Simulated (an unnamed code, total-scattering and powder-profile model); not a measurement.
# BaTi3Ni: G(r) from the structure

Space group I4mm (no. 107), a = 4.2577 Å, c = 11.9014 Å.

```
site  atom    x    y       z
  2a    Ba  1/2  1/2  0.4962
  2a    Ni  1/2  1/2  0.1205
  2a    Ti    0    0  0.3895
  4b    Ti  1/2    0  0.2384
```

A made-up structure: cell and coordinates come from a PBE relaxation of a made-up starting structure.

Simulated PDF in the usual small-box form: Gaussian pair peaks weighted by bi bj/⟨b⟩² (atomic numbers for X-rays), the baseline −4πρ₀r, resolution damping and a Fourier cut at Qmax. Settings: X-ray weights (bi = Z), Uiso Ba 0.0102, Ni 0.0141, Ti 0.0148 Å², Qmax 22 Å⁻¹, Qdamp 0.045 Å⁻¹, Qbroad 0.02 Å⁻¹, δ₂ 2.5 Å², r up to 15.0 Å.

Q: Where are the maxima of G(r), and which pairs make the first ones?

| maximum (Å) | G (Å⁻²) | heaviest pairs near it |
| --- | --- | --- |
| 2.63 | 0.2 | Ni–Ti 2.550 to 2.749 Å, 5 per Ni on average |
| 3.34 | 2.6 | Ba–Ni 3.354 Å, 4 per Ba on average; Ba–Ti 3.268 Å, 4 per Ba on average |
| 4.28 | 1.3 | Ba–Ba 4.258 Å, 4 per Ba on average; Ti–Ti 4.258 Å, 4 per Ti on average; Ni–Ti 4.395 Å, 4 per Ni on average |

Weights bi bj/⟨b⟩² an atom pair: Ba–Ba 3.48, Ba–Ni 1.74, Ba–Ti 1.37, Ni–Ni 0.87, Ni–Ti 0.68, Ti–Ti 0.54.

Further pairs under 3.3 Å, not among the heaviest above: Ti–Ti 2.786 Å, 2.7 per Ti; Ti–Ti 3.011 Å, 2.7 per Ti.

Maxima of clear prominence from the shortest distance on, r in Å (G in Å⁻²): 2.63 (0.2), 3.34 (2.6), 4.28 (1.3), 5.01 (0.0), 5.62 (0.7), 6.11 (0.1), 6.73 (4.0), 7.54 (-0.9), 9.03 (5.0), 10.93 (4.2), 11.88 (-0.3), 12.46 (3.7), 13.78 (3.0).

Measured cost: 5 min on 4 threads of Arm Neoverse V2, shared host (unnamed code, cell relaxation, PBE, spin-polarised, BaTi3Ni, 5 atoms, k-mesh 9×9×9, cutoff 420 eV).

[Logs are printed without paths, hosts, clocks, repeated set-up lines and the standing remarks that a program may print on its own settings, such as how far it seeks lower states.]

[A formula made up here can match a known compound.]
